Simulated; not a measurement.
# How fast states decay through IF

A new crystal, IF: structure, gap and complex bands. It is built by putting I for part of the F in the F structure of space group C2/c, with the volume rescaled by atomic radii. The parent structure comes from the Materials Project.

Method: PBEsol DFT, plane waves, PAW files, in the first sound run; inputs show where later runs differ.

Most raw output is cut from this account.

The structure was built from a prototype and need not be the compound's stable phase.

## Step 1: Set-up

The structure is monoclinic, space group C2 (No. 5). Conventional cell: a = 7.261 Å, b = 4.500 Å, c = 9.405 Å, α = 90.00°, β = 94.87°, γ = 90.00°. Nearest to I lie 1 F at 2.01 Å. Nearest to F lie 1 I at 2.01 Å. It derives from F. I for part of the F in the F structure of space group C2/c. Farther neighbours and most contacts between anions are not listed.

## Step 2: Cell and atoms at rest

The substituted atoms don't fit the parent's cell, so cell and atoms relax together. A small smearing keeps the run stable in case the gap closes on the way.

Input file input.yaml:

```yaml
crystal:
  lattice:
    - [3.6307264272, -2.2497825538, 0.0]
    - [3.6307264272, 2.2497825538, 0.0]
    - [-0.7983616641, 0.0, 9.3706786857]
  atoms:
    - { symbol: I, position: [0.59583288, 0.91533597, 0.5979555] }
    - { symbol: I, position: [0.08466403, 0.40416712, 0.9020445] }
    - { symbol: F, position: [0.40416712, 0.08466403, 0.4020445] }
    - { symbol: F, position: [0.91533597, 0.59583288, 0.0979555] }
kpoints:
  mp_grid: { grid: [6, 6, 4] }
scf:
  occupations: { method: gaussian, width: 0.03 }
hamiltonian:
  xc: pbesol
output:
  forces: true
  stress: true
relax:
  f_tol: 0.02
  max_steps: 60
  cell: {}
```

Started as:

```bash
> dft run input.yaml --threads 2 --pin off --max-ram 4096MiB --backend cpu --events-out ev --progress --plain --runs-dir out
```

It took 2.5 min on 2 threads of Arm Neoverse V2, shared host; peak memory 0.46 GiB.

Relaxation path:

```
step  energy less that of the first step (eV)  largest force component (eV/Å)  pressure (GPa)  volume (Å³)
   1                                   0.0000                          1.3249           -3.35       153.09
   2                                  -0.5086                          0.2557           -1.12       144.33
   3                                  -0.6820                          0.5461            1.13       135.76
   4                                  -0.8930                          0.3726            0.76       130.47
   5                                  -0.9801                          0.1729           -0.28       126.74
   6                                  -0.9876                          0.0204            0.16       129.56
   7                                  -0.9862                          0.0428            0.00       131.18
   8                                  -0.9858                          0.0117           -0.01       131.76
   9                                  -0.9854                          0.0077            0.02       132.20
  10                                  -0.9839                          0.0254            0.08       134.05
  11                                  -0.9785                          0.0677            0.27       139.05
  12                                  -0.9798                          0.0415            0.14       139.28
  13                                  -0.9782                          0.0072            0.00       143.01
  14                                  -0.9724                          0.0223            0.05       147.42
  15                                  -0.9763                          0.0028           -0.01       144.87
  16                                  -0.9755                          0.0079           -0.01       145.58
 17*                                  -0.9738                          0.0081           -0.05       145.58
  18                                  -0.9753                          0.0128           -0.04       144.48
  19                                  -0.9734                          0.1396            0.20       144.33
  20                                  -0.9754                          0.0009            0.00       144.43
 21*                                  -0.9744                          0.0010           -0.01       144.43
```

Relaxation steps marked * repeat the geometry before them on a plane-wave basis chosen anew for their cell, so energy and pressure can jump there. Relaxation steps 14, 19 were tried and not accepted.

The run keeps the 2 symmetry operations that it works with, so distortions that break them were not tested.

```
     cell as run  before  after  change
           a (Å)   4.271  4.249  -0.5 %
           b (Å)   4.271  4.249  -0.5 %
           c (Å)   9.405  9.436  +0.3 %
           α (°)   94.14  93.44  -0.7 %
           β (°)   94.14  93.44  -0.7 %
           γ (°)   63.57  58.17  -8.5 %
volume (Å³/atom)   38.27  36.11  -5.7 %
```

The atoms that moved most (Å, as changes of fractional coordinates times the final cell):

```
atom      dx      dy      dz  length
  F3  -0.188   0.379   0.870   0.967
  F4   0.188   0.379  -0.870   0.967
  I2   0.141  -0.379  -0.356   0.539
  I1  -0.141  -0.379   0.356   0.539
```

The relaxed structure:

```xyz
4
Lattice="3.7134 -2.0657 0.0331 3.7134 2.0657 0.0331 -0.7312 0.0000 9.4077" Properties=species:S:1:pos:R:3 pbc="T T T"
I     5.0328    0.2807    6.0310
I     1.2971    0.2807    8.1467
F     1.3336   -0.2807    4.6685
F     5.7275   -0.2807    0.1015
```

Numbers from this step:

* free energy: -16463.0602 eV
* Fermi energy: 1.620 eV
* pressure: -0.008643 GPa

The largest force component on a free atom ends at 9.7e-4 eV/Å.

## Step 3: Band edges

The energy window and the wavevectors of the next steps follow from the band edges, so these are searched first, off the mesh as well.

Input file input.yaml:

```yaml
crystal:
  lattice:
    - [3.7133635872, -2.0656801288, 0.0330616049]
    - [3.7133635872, 2.0656801288, 0.0330616049]
    - [-0.7312028349, 0.0, 9.407718758]
  atoms:
    - { symbol: I, position: [0.6723304094, 0.8081975531, 0.6358641687] }
    - { symbol: I, position: [0.1918024469, 0.3276695906, 0.8641358313] }
    - { symbol: F, position: [0.2962033759, 0.1603362322, 0.4946320232] }
    - { symbol: F, position: [0.8396637678, 0.7037966241, 0.0053679768] }
kpoints:
  mp_grid: { grid: [6, 6, 4] }
  band_path: { path: [VBM, CBM], npoints: 30 }
scf:
  occupations: { method: fixed }
hamiltonian:
  xc: pbesol
output:
  eigenvalues: true
  write_potential: true
  write_density: true
  volumetric_format: npy
  elf: true
```

The job ended after 33 s (2 threads; peak memory 0.48 GiB).

This step gave:

```
free energy         : -16463.0604 eV
Fermi energy        : 1.161 eV
gap on the k-mesh   : 0.9148 eV
gap on path         : 0.9148 eV, by band count; negative where bands overlap
direct gap on path  : 0.9148 eV
edge places on path : 0, 0.01391 1/A along the path
```

The electronic bands at the labelled points (eV, zero at the Fermi level (highest filled level under fixed occupations); v1 is the highest filled band, c1 the lowest empty one):

```
  point     v4     v3     v2    v1    c1    c2    c3    c4
    VBM  -2.16  -1.56  -0.99  0.00  0.92  2.74  5.36  6.33
halfway  -2.16  -1.56  -0.99  0.00  0.91  2.74  5.36  6.33
    CBM  -2.16  -1.56  -0.99  0.00  0.91  2.74  5.36  6.33
```

Electrostatic potential energy in the bc plane of the conventional cell at fractional x = 0.240, with atoms of I and F within 0.2 Å of it. With pseudopotentials it is smooth inside the atoms' cores, unlike the true potential.

Ten even steps from '_' (-33 eV) to '@' (9 eV), each cell a mean:
```
@@@@@@@@@@@@@@@@@@@@@@@@@@@@
@@@@@@@@@@@@@@@@@@@@@@@@@@@@
@@@@@@@@@@@@@@@@@@@@@@@@@@@@
@@@@@@@@@@@@@@@@@@@@@@@@@@@@
@@@@@@@@##--::==%%@@@@@@@@@@
%%%%%%%%--______**@@@@@@@@%%
++==++**==____::##@@@@%%##**
====----++****%%@@@@%%##++--
@@@@##--==##%%@@@@@@%%**--++
@@@@##--==##%%@@@@%%%%**--++
==++==--**##%%%%%%%%%%##==--
====++**######****########++
####%%%%##++--------++##%%%%
%%%%%%%%**--==####++--++##%%
@@@@%%%%++--**@@@@%%--==##%%
@@@@@@%%**--==##%%++--==##%%
++%%@@@@%%**==------==++--::
__**@@@@@@%%##******##::____
__**@@@@@@@@@@%%%%%%%%--____
**@@@@@@@@@@@@@@@@@@@@%%**==
@@@@@@@@@@@@@@@@@@@@@@@@@@@@
@@@@@@@@@@@@@@@@@@@@@@@@@@@@
@@@@@@@@@@@@@@@@@@@@@@@@@@@@
@@@@@@@@@@@@@@@@@@@@@@@@@@@@
```
Columns run along b (4.1 Å; values clipped at the 3rd and 97th percentile), rows up along c (9.4 Å), edges of the conventional cell, whose origin can differ from the input's. Atoms in or near the plane, at fractional coordinates: I at (0.57, 0.39), I at (0.07, 0.61), F at (0.93, 0.24).

Valence density in the bc plane of the conventional cell at fractional x = 0.240, with atoms of I and F within 0.2 Å of it. It is the smooth field of the valence electrons, not physical close to the nuclei.

Ten steps, logarithmic in the rise over the least value, from '0' (0 e/Å³) to '9' (17 e/Å³), each cell a mean:
```
00000000000000
00000000000000
00000000000000
00001222100000
00024565310000
11135787420001
33335676311122
66533443211234
99853211001247
99853210001247
67643211111234
33332222222222
11122234443221
10112368874321
00012479986321
21112468874332
53111234543456
74211122223688
74100000013588
42100000001345
10000000000111
00000000000000
00000000000000
00000000000000
```
Columns run along b (4.1 Å), rows up along c (9.4 Å), edges of the conventional cell, whose origin can differ from the input's. Atoms in or near the plane, at fractional coordinates: I at (0.57, 0.39), I at (0.07, 0.61), F at (0.93, 0.24).

ELF in the bc plane of the conventional cell at fractional x = 0.240, with atoms of I and F within 0.2 Å of it. It is the smooth field of the valence electrons, not physical close to the nuclei.

Ten even steps from '0' (0.00) to '9' (0.81), each cell a mean:
```
00000000000000
00000110000000
00013332100000
00146886420000
10259999740012
53269889951146
75447899831488
65545677412688
33354322103776
33466420013665
55677632334556
56787545677655
45665556678864
11235654356752
00146753435531
42137864344444
97215887644689
99412787435887
98510243126998
86300010015899
53100000013566
10000000001222
00000000000000
00000000000000
```
Columns run along b (4.1 Å), rows up along c (9.4 Å), edges of the conventional cell, whose origin can differ from the input's. Atoms in or near the plane, at fractional coordinates: I at (0.57, 0.39), I at (0.07, 0.61), F at (0.93, 0.24).

The searched edges give 0.915 eV, as on the mesh.

## Step 4: Complex bands

This step: PBEsol DFT, plane waves, PAW files; complex bands by layer matching along the plane's normal.

The same crystal is laid in a cell whose first two vectors span the (001) plane (indices of the standard conventional cell, whose axes can be ordered otherwise than in the bulk input). At fixed energy and wavevector in the plane the solver finds all kz, real and complex. A few wavevectors are listed, (0, 0) and (0.5, 0) in units of the plane's reciprocal vectors; the slowest state needn't be among them.

Input file input.yaml:

```yaml
crystal:
  lattice:
    - [4.249376024, 0.0, 0.0]
    - [2.241064983, 3.610377312, 0.0]
    - [-0.56577429, -0.314718007, 9.413855844]
  atoms:
    - { symbol: I, position: [0.6723304094, 0.8081975531, 0.6358641687] }
    - { symbol: I, position: [0.1918024469, 0.3276695906, 0.8641358313] }
    - { symbol: F, position: [0.2962033759, 0.1603362322, 0.4946320232] }
    - { symbol: F, position: [0.8396637678, 0.7037966241, 0.0053679768] }
kpoints:
  mp_grid: { grid: [6, 6, 4] }
scf:
  occupations: { method: fixed }
hamiltonian:
  xc: pbesol
output:
  eigenvalues: true
  transmission:
    leads: [[0, 0]]
    kpoints: [[0.0, 0.0], [0.5, 0.0]]
    e_range: [-1.0, 1.91]
    de: 0.05
```

The job ended after 17 s (2 threads; peak memory 0.48 GiB; 33 s of CPU time).

Numbers from this step:

```yaml
level_to_which_the_leads_are_filled: 0.4574 eV from the Fermi level
decay_constant_at_the_filling_level_zone_centre: 0.4365 Å⁻¹
decay_constant_at_the_filling_level_slowest_listed_point: 0.4364 Å⁻¹
```

K parallel (0, 0); values up to 1.5 1/Å, a degenerate pair printed once or twice; energies at which all values exceed this have no row. Table of Im kz of the slowest decaying states by energy, zero at the highest filled level on the SCF mesh:

```
energy (eV)  decay 1 (Å⁻¹)  decay 2 (Å⁻¹)  decay 3 (Å⁻¹)  decay 4 (Å⁻¹)
      -1.00          0.551          0.647          0.775           1.05
      -0.90          0.622          0.816          0.829           1.05
      -0.75          0.606          0.847          0.902           1.05
      -0.65          0.596          0.861          0.919           1.05
      -0.55          0.586          0.873          0.924           1.06
      -0.40          0.571          0.887          0.916           1.06
      -0.30          0.560          0.894          0.899           1.06
      -0.20          0.548          0.868          0.899           1.06
      -0.05          0.529          0.739          0.902           1.06
       0.00          0.166          0.522          0.900           1.06
       0.05          0.515          0.757          0.896           1.06
       0.15          0.499          0.889           1.06           1.44
       0.30          0.471          0.932           1.06           1.43
       0.40          0.449          0.950           1.06           1.43
       0.50          0.423          0.965           1.06           1.42
       0.60          0.391          0.976           1.06           1.42
       0.75          0.320          0.960           1.02           1.06
       0.85          0.231          0.956           1.04           1.06
       0.95          0.953           1.06           1.06           1.40
       1.10          0.291          0.950           1.05           1.07
       1.20          0.336          0.948           1.05           1.08
       1.30          0.363          0.945           1.05           1.09
       1.45          0.389          0.941           1.05           1.11
       1.55          0.400          0.938           1.04           1.11
       1.65          0.408          0.934           1.04           1.12
       1.80          0.415          0.928           1.04           1.13
       1.90          0.416          0.923           1.03           1.13
```

K parallel (0.5, 0); values up to 1.5 1/Å, a degenerate pair printed once or twice; energies at which all values exceed this have no row. Table of Im kz of the slowest decaying states by energy, zero at the highest filled level on the SCF mesh:

```
energy (eV)  decay 1 (Å⁻¹)  decay 2 (Å⁻¹)  decay 3 (Å⁻¹)  decay 4 (Å⁻¹)
      -1.00          0.590          0.980              -              -
      -0.90          0.702           1.00              -              -
      -0.75          0.805           1.02              -              -
      -0.65          0.872           1.03              -              -
      -0.55          0.964           1.03              -              -
      -0.40          0.964           1.10           1.14           1.50
      -0.30          0.912           1.15           1.22           1.42
      -0.20          0.879           1.14              -              -
      -0.05          0.845           1.13              -              -
       0.00          0.836           1.13              -              -
       0.05          0.828           1.13              -              -
       0.15          0.814           1.13              -              -
       0.30          0.795           1.13              -              -
       0.40          0.783           1.13              -              -
       0.50          0.772           1.13              -              -
       0.60          0.762           1.13              -              -
       0.75          0.746           1.13              -              -
       0.85          0.736           1.13              -              -
       0.95          0.725           1.13              -              -
       1.10          0.709           1.13              -              -
       1.20          0.698           1.13              -              -
       1.30          0.686           1.13              -              -
       1.45          0.667           1.13              -              -
       1.55          0.653           1.13              -              -
       1.65          0.639           1.13              -              -
       1.80          0.614           1.13              -              -
       1.90          0.596           1.13              -              -
```

At +0.45 eV, the grid energy nearest the filling level (the middle of the gap on the SCF mesh), the slowest state at the listed wavevectors decays with κ = 0.436 Å⁻¹, its amplitude falling by e over 2.3 Å. Through 1 nm of this crystal that state's transmission falls by exp(−2 × 0.436 Å⁻¹ × 10 Å) = 1.6e-4.

## Step 5: Decay over the two-dimensional zone

The listed points could miss the slowest state, so one energy near mid-gap is solved on a mesh of 8×8.

Edit input.yaml of step 4 so:

```diff
@@ -18,6 +18,2 @@
   eigenvalues: true
-  transmission:
-    leads: [[0, 0]]
-    kpoints: [[0.0, 0.0], [0.5, 0.0]]
-    e_range: [-1.0, 1.91]
-    de: 0.05
+  transmission: { leads: [[0, 0]], kmesh: [8, 8], e_range: [0.46, 0.47], de: 0.05 }
```

The job ended after 25 s (2 threads; peak memory 0.52 GiB; 50 s of CPU time).

This step gave:

| Property | Result |
| --- | --- |
| least decay constant on the mesh | 0.4338 Å⁻¹ |

Slowest decay constant (1/Å; 0 where a channel is open) over k1 and k2. At 0.4600 eV from the Fermi level.

Ten even steps from '_' (0.434) to '@' (0.777):
```
@@**%%%%++++%%--
**%%%%====%%::%%
**%%====%%..%%++
@@++==%%__%%==++
**++%%..%%====%%
**%%::%%====%%%%
@@--%%++++%%%%**
--@@****@@****@@
```
Columns: k1 (b1) from -0.5 to 0.375; rows upwards: k2 (b2) from -0.5 to 0.375.

The least value on the mesh is 0.434 Å⁻¹ at +0.46 eV. At that energy the listed points give about 0.434 Å⁻¹ by interpolation, so the mesh holds no clearly slower state.

## Step 6: Band edges at another level

This step: LDA DFT, plane waves, PAW files.

The edges again with LDA, at the same atoms.

Input file input.yaml:

```yaml
crystal:
  lattice:
    - [3.7133635872, -2.0656801288, 0.0330616049]
    - [3.7133635872, 2.0656801288, 0.0330616049]
    - [-0.7312028349, 0.0, 9.407718758]
  atoms:
    - { symbol: I, position: [0.6723304094, 0.8081975531, 0.6358641687] }
    - { symbol: I, position: [0.1918024469, 0.3276695906, 0.8641358313] }
    - { symbol: F, position: [0.2962033759, 0.1603362322, 0.4946320232] }
    - { symbol: F, position: [0.8396637678, 0.7037966241, 0.0053679768] }
kpoints:
  mp_grid: { grid: [6, 6, 4] }
  band_path: { path: [VBM, CBM], npoints: 30 }
scf:
  occupations: { method: fixed }
hamiltonian:
  xc: lda
output:
  eigenvalues: true
```

Run time: 31 s. Hardware: 2 threads; peak memory 0.41 GiB; 61 s of CPU time.

Numbers from this step:

```yaml
free_energy: -16296.5538 eV
fermi_energy: 0.9550 eV
gap_on_the_k_mesh: 0.8560 eV
gap_on_path: 0.8560 eV, by band count; negative where bands overlap
direct_gap_on_path: 0.8560 eV
edge_places_on_path: 0, 0.01344 1/A along the path
```

Electronic bands along the path, in eV, zero at the Fermi level (highest filled level under fixed occupations); v1 is the highest filled band, c1 the lowest empty one:

```
  point     v4     v3     v2    v1    c1    c2    c3    c4
    VBM  -2.18  -1.58  -0.99  0.00  0.86  2.67  5.24  6.33
halfway  -2.18  -1.58  -0.99  0.00  0.86  2.67  5.24  6.33
    CBM  -2.18  -1.58  -0.99  0.00  0.86  2.67  5.24  6.33
```

The searched edges give 0.856 eV, as on the mesh.

For the gap on path, step 3 gave 0.915 eV; this run, with LDA, gives 0.856 eV.

[end of part 1 of 2]

[Logs are printed without paths, hosts, clocks, repeated set-up lines and the standing remarks that a program may print on its own settings, such as how far it seeks lower states.]

[Hosts, paths, dates, database ids (printed as entryN), source tags and the programs' standing remarks are cut or masked in the printed files.]

[New means built here by substitution; the compound itself may be known and measured.]
